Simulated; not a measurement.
# 1 ML Cr on Rh(111), fcc site, 1 substrate layers: which magnetic order is lowest

Wanted: the moments of 1 ML Cr on Rh(111), fcc site, 1 substrate layers and the energy of each order that was tried.

Main program and level: unnamed code; PBE; plane-wave spin-polarised DFT, collinear, PAW, self-consistent single point; PAW set soft_1.

## 1. The structure

The cell holds 2 atoms: 1 Rh and 1 Cr. Cell: a = 2.684 Å, b = 2.684 Å, c = 16.115 Å, α = 90.0°, β = 90.0°, γ = 120.0°. pseudomorphic film on a typed substrate lattice, hard-sphere layer spacings, unrelaxed, 14 A of vacuum. Vacuum lies along c.

## 2. Order 1, typed as ferro +

The first start has every moment pointing the same way.

The input, input.yaml:

```yaml
crystal:
  lattice:
    - [2.683965, 0.0, 0.0]
    - [-1.341983, 2.324382, 0.0]
    - [0.0, 0.0, 16.115081]
  atoms:
    - { symbol: Rh, position: [0.0, 0.0, 0.434376] }
    - { symbol: Cr, position: [0.666667, 0.333333, 0.565624], spin: 2.5 }
magnetization:
  spin_polarized: true
kpoints:
  mp_grid: { grid: [14, 14, 1] }
hamiltonian:
  xc: pbe
  pseudopotentials: { kind: paw, paw: { folder: soft_1 } }
scf:
  occupations: { method: fermi_dirac, width: 0.15 }
  lower_state_search: "off"
checkpoint:
  write: ground.run
  compress: false
  write_wavefunctions: false
  write_every: 100000
```

Launch:

```bash
dft run input.yaml --threads 4 --pin off --max-ram 8192MiB --backend cpu --events-out ev --progress --plain --runs-dir out
```

Numbers of over 12 decimals in the logs are rounded to 6 here.

What it wrote:

```text
Warning: the atoms were moved onto the symmetric positions of the space group found under crystal.symmetry.tolerance 1.0e-5 (fractional; no operation is sought that the atoms, as they stand in a round, miss by more than twice it, and no atom is moved by as much as it), and the run uses the moved positions. Before a round's move an operation carried an atom to 1.34e-6 Å from where it should land, the largest such dist [...]
band count auto-derived: 22 (N_el = 31.0; filled up to band 16; 21 by the electrons, moments and atoms)
Engine: dft, aarch64-unknown-linux-gnu
Pseudopotentials: kind: paw
Pseudopotential: Rh, paw, valence charge 17, recommended cutoff 420 eV (normal), soft_1/Rh.paw
Pseudopotential: Cr, paw, valence charge 14, recommended cutoff 420 eV (normal), soft_1/Cr.paw
Functional definition: PBE
  parameter kappa = 0.804
  parameter beta = 0.066725
  exchange = pbe_x(kappa = kappa, mu = beta*pi^2/3)
  correlation = pbe_c(beta = beta)
Crystal: 2 atoms, lattice volume = 100.535 Å³
Basis set: ecut = 420 eV, 2027 PW (Γ)
Bands: 22, of which v1, the nominal top of the filled ones, is band 16 counted from 1 (15 counted from 0)
Symmetry: 6 space group operations
Space group: P3m1 (ITA 156), of the structure as read, at distance tolerance 4.6e-5 Å
Magnetic group: BNS 156.49 (UNI 1279), of the structure as read, at distance tolerance 4.6e-5 Å
k-points: 24 of 196 (time reversal used)
Non-local potential: Rh, projectors of the file, l = 0: 3, l = 1: 2, l = 2: 2, l = 3: 1
Non-local potential: Cr, projectors of the file, l = 0: 3, l = 1: 2, l = 2: 3, l = 3: 1
PAW form: soft (Blöchl's): semilocal exchange-correlation on the pseudo side does not see the compensation charge
PAW one-centre angular grid: Rh, 590 points (default); XC on 64 Gauss nodes
PAW one-centre angular grid: Cr, 590 points (default); XC on 64 Gauss nodes
Initial density: superposition of atomic densities (neutral atoms: chi_scale 0, normalization atom)
Starting moments: Σ|m| = 2.5 μB on 1 of 2 sites
Initial wavefunctions: pseudopotential atomic-orbital guess
Functional: x = pbe(κ = 0.804, μ = 0.219515), c = pbe(β = 0.066725)
SCF iter   1: F=—  HF=-9780.761304 eV  |F-HF|=—  |Δ(HF+E_count)|=         —  Δρ=9.08e-2 (↑9.08e-2 ↓2.26e-2)  dr2=1.85e1  dr2_m=1.55e0  M=1.698 μB ∫|m|=1.796 μB  β_m=0.30  ethr=3.10e-3  ⟨swp⟩=7.5  Hψ=5442  notcnv=0
preconditioner: auto → LDOS  [metal: Δε(μ)=0.029 eV  Ē_g=6.354 eV  σ=0.150 eV  W_gap=0.05  n_scr=10 (ndim 8)  ℏωp=14.3 eV  f_vac=0.618  D(μ)=3.02/eV (n_scr^D=10)]
spin=Collinear: LDOS preconditioning applied to the charge; magnetization (m = ρ↑ − ρ↓) channel mixes plain (no charge-response kernel on spin).
SCF iter   2: F=—  HF=-9779.106632 eV  |F-HF|=—  |Δ(HF+E_count)|=    1.65e0  Δρ=4.83e-2 (↑4.83e-2 ↓1.63e-2)  dr2=8.23e0  dr2_m=4.57e-1  M=1.825 μB ∫|m|=1.954 μB  β_m=0.30  ethr=3.10e-3  ⟨swp⟩=3.0  Hψ=2657  notcnv=0
SCF iter   3: F=—  HF=-9778.719150 eV  |F-HF|=—  |Δ(HF+E_count)|=   3.87e-1  Δρ=1.40e-2 (↑1.40e-2 ↓1.21e-2)  dr2=9.05e-1  dr2_m=8.43e-2  M=1.933 μB ∫|m|=2.115 μB  β_m=0.30  ethr=3.10e-3  ⟨swp⟩=2.5  Hψ=2029  notcnv=0
SCF iter   4: F=—  HF=-9778.775554 eV  |F-HF|=—  |Δ(HF+E_count)|=   5.64e-2  Δρ=1.30e-2 (↑1.30e-2 ↓8.57e-3)  dr2=1.36e-1  dr2_m=9.23e-2  M=1.786 μB ∫|m|=2.021 μB  β_m=0.30  ethr=2.92e-3  ⟨swp⟩=2.1  Hψ=1494  notcnv=0
SCF iter   5: F=—  HF=-9778.805233 eV  |F-HF|=—  |Δ(HF+E_count)|=   2.97e-2  Δρ=8.82e-3 (↑7.50e-3 ↓8.82e-3)  dr2=4.21e-2  dr2_m=5.78e-2  M=1.720 μB ∫|m|=2.005 μB  β_m=0.30  ethr=4.38e-4  ⟨swp⟩=1.8  Hψ=1292  notcnv=0
SCF iter   6: F=—  HF=-9778.820173 eV  |F-HF|=—  |Δ(HF+E_count)|=   1.49e-2  Δρ=6.99e-3 (↑6.90e-3 ↓6.99e-3)  dr2=4.75e-3  dr2_m=4.39e-2  M=1.677 μB ∫|m|=1.964 μB  β_m=0.30  ethr=1.36e-4  ⟨swp⟩=2.1  Hψ=1275  notcnv=0
SCF iter   7: F=—  HF=-9778.827593 eV  |F-HF|=—  |Δ(HF+E_count)|=   7.42e-3  Δρ=6.18e-3 (↑5.69e-3 ↓6.18e-3)  dr2=3.25e-3  dr2_m=3.23e-2  M=1.637 μB ∫|m|=1.933 μB  β_m=0.30  ethr=1.53e-5  ⟨swp⟩=2.2  Hψ=1650  notcnv=0
SCF iter   8: F=—  HF=-9778.832306 eV  |F-HF|=—  |Δ(HF+E_count)|=   4.71e-3  Δρ=5.55e-3 (↑5.55e-3 ↓5.40e-3)  dr2=5.20e-4  dr2_m=2.76e-2  M=1.592 μB ∫|m|=1.892 μB  β_m=0.30  ethr=1.05e-5  ⟨swp⟩=1.1  Hψ=1077  notcnv=0
SCF iter   9: F=—  HF=-9778.836074 eV  |F-HF|=—  |Δ(HF+E_count)|=   3.77e-3  Δρ=4.99e-3 (↑4.99e-3 ↓4.71e-3)  dr2=1.94e-3  dr2_m=2.16e-2  M=1.560 μB ∫|m|=1.860 μB  β_m=0.30  ethr=1.68e-6  ⟨swp⟩=2.4  Hψ=1781  notcnv=0
SCF iter  10: F=—  HF=-9778.839220 eV  |F-HF|=—  |Δ(HF+E_count)|=   3.15e-3  Δρ=5.15e-3 (↑5.15e-3 ↓4.74e-3)  dr2=1.02e-3  dr2_m=2.25e-2  M=1.503 μB ∫|m|=1.813 μB  β_m=0.30  ethr=1.68e-6  ⟨swp⟩=2.1  Hψ=1504  notcnv=0
[...]
spin-set hold released at iteration 26 (site moments' squared step at or under half its running peak, from the soft ceiling on): the magnetisation degrees of freedom join the quasi-Newton model from the next iteration; the mixer history was flushed
[...]
SCF iter  36: F=—  HF=-9778.899947 eV  |F-HF|=—  |Δ(HF+E_count)|=   2.83e-6  Δρ=5.08e-5 (↑5.08e-5 ↓3.58e-5)  dr2=1.44e-5  dr2_m=1.66e-7  M=-0.001 μB ∫|m|=0.003 μB  β_m=0.78  ethr=1.29e-7  ⟨swp⟩=2.0  Hψ=1584  notcnv=0
SCF iter  37: F=—  HF=-9778.899947 eV  |F-HF|=—  |Δ(HF+E_count)|=   2.67e-9  Δρ=2.45e-5 (↑2.45e-5 ↓1.49e-5)  dr2=2.63e-6  dr2_m=1.06e-7  M=-0.001 μB ∫|m|=0.002 μB  β_m=0.89  ethr=4.64e-8  ⟨swp⟩=1.1  Hψ=1067  notcnv=0
SCF iter  38: F=—  HF=-9778.899947 eV  |F-HF|=—  |Δ(HF+E_count)|=   9.84e-8  Δρ=1.08e-5 (↑1.08e-5 ↓6.67e-6)  dr2=2.03e-7  dr2_m=1.75e-8  M=0.000 μB ∫|m|=0.000 μB  β_m=0.75  ethr=8.50e-9  ⟨swp⟩=2.2  Hψ=1410  notcnv=0
iter 39 did not close the SCF: its close was put off for a magnetic moment that had not settled (scf_convergence_deferred on its scf_iter line)
SCF iter  39: F=-9778.899947 eV  HF=-9778.899947 eV  |F-HF|=4.07e-8  |Δ(HF+E_count)|=   2.72e-8  Δρ=2.90e-6 (↑2.90e-6 ↓2.66e-6)  dr2=5.36e-8  dr2_m=3.96e-9  M=-0.000 μB ∫|m|=0.000 μB  β_m=0.66  ethr=3.23e-10  ⟨swp⟩=1.1  Hψ=3433  notcnv=0
iter 40 did not close the SCF: its close was put off for a magnetic moment that had not settled (scf_convergence_deferred on its scf_iter line)
SCF iter  40: F=-9778.899947 eV  HF=-9778.899947 eV  |F-HF|=1.15e-10  |Δ(HF+E_count)|=  4.97e-10  Δρ=1.16e-6 (↑1.16e-6 ↓9.91e-7)  dr2=2.13e-9  dr2_m=4.46e-10  M=-0.000 μB ∫|m|=0.000 μB  β_m=0.66  ethr=1.73e-10  ⟨swp⟩=1.0  Hψ=2764  notcnv=0
iter 41 did not close the SCF: its close was put off for a magnetic moment that had not settled (scf_convergence_deferred on its scf_iter line)
SCF iter  41: F=-9778.899947 eV  HF=-9778.899947 eV  |F-HF|=3.38e-10  |Δ(HF+E_count)|=   1.14e-9  Δρ=5.41e-7 (↑4.28e-7 ↓5.41e-7)  dr2=9.19e-10  dr2_m=5.41e-11  M=-0.000 μB ∫|m|=0.000 μB  β_m=0.75  ethr=6.88e-12  ⟨swp⟩=1.1  Hψ=3069  notcnv=0
SCF iter  42: F=-9778.899947 eV  HF=-9778.899947 eV  |F-HF|=8.73e-11  |Δ(HF+E_count)|=  3.49e-10  Δρ=2.19e-7 (↑2.19e-7 ↓1.72e-7)  dr2=1.55e-10  dr2_m=6.71e-12  M=-0.000 μB ∫|m|=0.000 μB  ethr=2.97e-12  ⟨swp⟩=1.0  Hψ=2826  notcnv=0
WARN: the starting moments were not kept: the SCF closed with an absolute magnetisation of 5.7e-6 μB, where they sum to 2.5 μB in size (1 site). That is at most 0.1 of that sum. Measured as dr2_m measures the in/out step, that magnetisation stands 1.0e-11 eV from none, at or under the dr2_threshold of 1.0e-7 eV: it is no larger than a step whose dr2_m would equal this threshold. The system may hold no moment; this SC [...]
SCF 1 converged in 42 iterations: F = -9778.899947 eV  dr2 = 1.55e-10
  greatest PAW one-centre occupation: 1.000 electrons in one spin orbital (limit 2), on the Cr atom at site 1 (counted from 0), in its partial waves of l = 0
SCF converged after 42 iterations
Magnetization: -0.0000 μB (15.5000 up, 15.5000 down)
Absolute magnetization: 0.0000 μB (∫|ρ↑−ρ↓|, with the PAW one-centre terms)
Spin contamination: 0.0000 ħ² per cell (⟨S²⟩ above its minimum at these occupations)
Per-site moments (μB) at R_I (Å): [(1.980102517126634e-6, 1.081565), (-2.58451703357304e-6, 1.081565)]
Free energy (F): -9778.899947 eV
Harris-Foulkes:  -9778.899947 eV  (|F-HF|=8.73e-11)
Internal energy: -9778.667103 eV  (E = F + TS)
E sigma→0 (E₀):  -9778.783525 eV
Entropy (-TS):   -0.232844 eV (-116.422 meV/atom)
Fermi energy:    1.723221 eV
--- Per-component energies (eV) ---
  E_band       = -816.352567
  E_kinetic    = 833.776234
  E_local      = -24359.871131  (includes V_loc(G=0)·N_el)
  E_nonlocal   = 342.800084
  E_hartree    = 11661.490628
  E_xc         = -313.975386
  E_vxc        = -395.608206  (∫ρ·V_xc dr)
  E_paw        = -4822.816762  (= ΣΔE_a)
  E_vpaw       = -560.431475  (= ΣTr[D̂ρ^β])
  E_aug_tail   = 0.000838  (compensation charges beyond the density's cutoff)
  E_ewald      = 6879.928392
  E_smearing   = -0.232844  (= −TS)
  E_closure    = 0.000000  (closes the sum)
  Σ components = -9778.899947   (vs F -9778.899947, Δ=0.00e0)
```

It took 7.6 s on 4 threads of Arm Neoverse V2, shared host; peak memory 0.42 GiB.

The site moment vanishes on all atoms.

The run ends non-magnetic by the rule used here (no moment over 0.15 μB; the largest is 0.000).

## 3. Run 2 (antiferro q=(0,1/2,0) +−)

Wavevectors q are in fractions of the reciprocal vectors of the first cell as typed.

Now an order with opposed moments, at the same cutoff and smearing.

This order needs a doubled cell of 4 atoms.

input.yaml, the sections that differ from step 2:

```yaml
crystal:
  lattice:
    - [2.683965, 0.0, 0.0]
    - [-2.683966, 4.648764, 0.0]
    - [0.0, 0.0, 16.115081]
  atoms:
    - { symbol: Rh, position: [0.0, 0.0, 0.434376] }
    - { symbol: Rh, position: [0.0, 0.5, 0.434376] }
    - { symbol: Cr, position: [0.666667, 0.1666665, 0.565624], spin: 2.5 }
    - { symbol: Cr, position: [0.666667, 0.6666665, 0.565624], spin: -2.5 }
kpoints:
  mp_grid: { grid: [14, 7, 1] }
# magnetization, hamiltonian, scf, checkpoint: as in step 2
```

What it wrote:

```text
[...]
Crystal: 4 atoms, lattice volume = 201.070 Å³
Basis set: ecut = 420 eV, 3963 PW (Γ)
Bands: 42, of which v1, the nominal top of the filled ones, is band 31 counted from 1 (30 counted from 0)
Symmetry: 2 space group operations
[...]
k-points: 32 of 98 (time reversal used)
[...]
Starting moments: Σ|m| = 5 μB on 2 of 4 sites
Starting magnetic order: antiferromagnet; a translation exchanges its spin sublattices: spin-degenerate at every k-point
[...]
SCF iter   1: F=—  HF=-19561.836411 eV  |F-HF|=—  |Δ(HF+E_count)|=         —  Δρ=6.01e-2 (↑6.01e-2 ↓6.01e-2)  dr2=2.88e1  dr2_m=2.26e0  M=0.000 μB ∫|m|=3.663 μB  β_m=0.30  ethr=3.10e-3  ⟨swp⟩=9.0  Hψ=6502  notcnv=0
[...]
SCF iter   7: F=—  HF=-19558.211967 eV  |F-HF|=—  |Δ(HF+E_count)|=   1.45e-2  Δρ=1.57e-3 (↑1.57e-3 ↓1.57e-3)  dr2=2.09e-3  dr2_m=4.07e-3  M=0.000 μB ∫|m|=5.601 μB  β_m=0.30  ethr=6.33e-6  ⟨swp⟩=2.0  Hψ=1827  notcnv=0
[...]
spin-set hold released at iteration 7 (site moments contracting): the magnetisation degrees of freedom join the quasi-Newton model from the next iteration; the mixer history was flushed
SCF iter   8: F=—  HF=-19558.227180 eV  |F-HF|=—  |Δ(HF+E_count)|=   1.52e-2  Δρ=1.86e-3 (↑1.86e-3 ↓1.86e-3)  dr2=2.35e-3  dr2_m=5.91e-3  M=0.000 μB ∫|m|=5.650 μB  β_m=0.43  ethr=3.37e-6  ⟨swp⟩=1.4  Hψ=1462  notcnv=0
[...]
SCF iter  16: F=-19558.251997 eV  HF=-19558.251997 eV  |F-HF|=7.06e-10  |Δ(HF+E_count)|=   8.92e-7  Δρ=1.77e-6 (↑1.77e-6 ↓1.76e-6)  dr2=7.55e-9  dr2_m=4.68e-9  M=0.000 μB ∫|m|=6.028 μB  ethr=6.70e-11  ⟨swp⟩=1.1  Hψ=4093  notcnv=0
SCF 1 converged in 16 iterations: F = -19558.251997 eV  dr2 = 7.55e-9
[...]
SCF converged after 16 iterations
Magnetization: 0.0000 μB (31.0000 up, 31.0000 down)
Absolute magnetization: 6.0531 μB (∫|ρ↑−ρ↓|, with the PAW one-centre terms)
[...]
Per-site moments (μB) at R_I (Å): [(0.00525346, 1.081565), (-0.00525346, 1.081565), (2.606437, 1.081565), (-2.606437, 1.081565)]
Free energy (F): -19558.251997 eV
[...]
Internal energy: -19557.865222 eV  (E = F + TS)
E sigma→0 (E₀):  -19558.058609 eV
Entropy (-TS):   -0.386775 eV (-96.694 meV/atom)
Fermi energy:    1.777362 eV
[...]
```

Run time: 7.3 s. Hardware: 4 threads; peak memory 0.66 GiB; 28 s of CPU time.

Site moment by atom:

```csv
atom,site moment (μB)
Rh1,0.01
Rh2,-0.01
Cr3,2.61
Cr4,-2.61
```

The run ends antiferromagnetic, with moments up to 2.61 μB, 113 meV an atom below the first run in free energy.

## 4. Energies of the orders

Lowest of the starts tried; no proof of the ground state; «order kept» is no where a typed moment turned over or fell under 0.15 μB. Ranking, by row:

```csv
typed order,final state,order kept,energy over the lowest (meV an atom),energy (meV a magnetic atom),largest moment (μB),net moment (μB a cell),atoms
"antiferro q=(0,1/2,0) +-",antiferromagnetic,yes,0,0,2.606,0,4
ferro +,non-magnetic,no,113,226.1,0,0,2
```

## 5. Outcome

| Quantity | Value |
| --- | --- |
| lowest state found | antiferromagnetic (typed antiferro q=(0,1/2,0) +−) |
| largest site moment in that state | 2.61 μB |
| net moment a cell in that state | 0 μB |
| next state | non-magnetic, 226 meV a magnetic atom higher |

**Reading.** Of the runs that finished, the antiferromagnetic state from the start «antiferro q=(0,1/2,0) +−» lies lowest, with moments up to 2.61 μB, 226 meV a magnetic atom below the next, a non-magnetic state. That difference is the free energy gained by forming the moments at this smearing; at zero width it is larger. 1 of 2 starts lost or turned typed moments, so their energies belong to the state reached, not the one typed. A coupling run on the lowest state with moments reads a negative rotation (-63 meV a cell at q = (0.31, -0.31, 0.00) of its cell, a point of a coarse mesh), so another order, collinear or not, may lie lower; for orders in the ranking the self-consistent energies outweigh this reading.

Caveats: Only free energies at a smearing of 0.15 eV are compared; with states at the Fermi level the differences shift at zero width. Only the starts of this study were tried, which is no proof of the ground state: further patterns and wavevectors are not in the ranking. The program's own search for lower states was off in the run that this rests on.

[Logs and program files are shortened in this print: banners, set-up blocks, solver, clock and traceback lines can be left out without a mark of their own.]

[Logs are printed without paths, hosts, clocks, repeated set-up lines and the standing remarks that a program may print on its own settings, such as how far it seeks lower states.]

[Hosts, paths, dates, database ids (printed as entryN), source tags and the programs' standing remarks are cut or masked in the printed files.]

[Where a cell is said to come from a database of computed structures, the database is the Materials Project.]
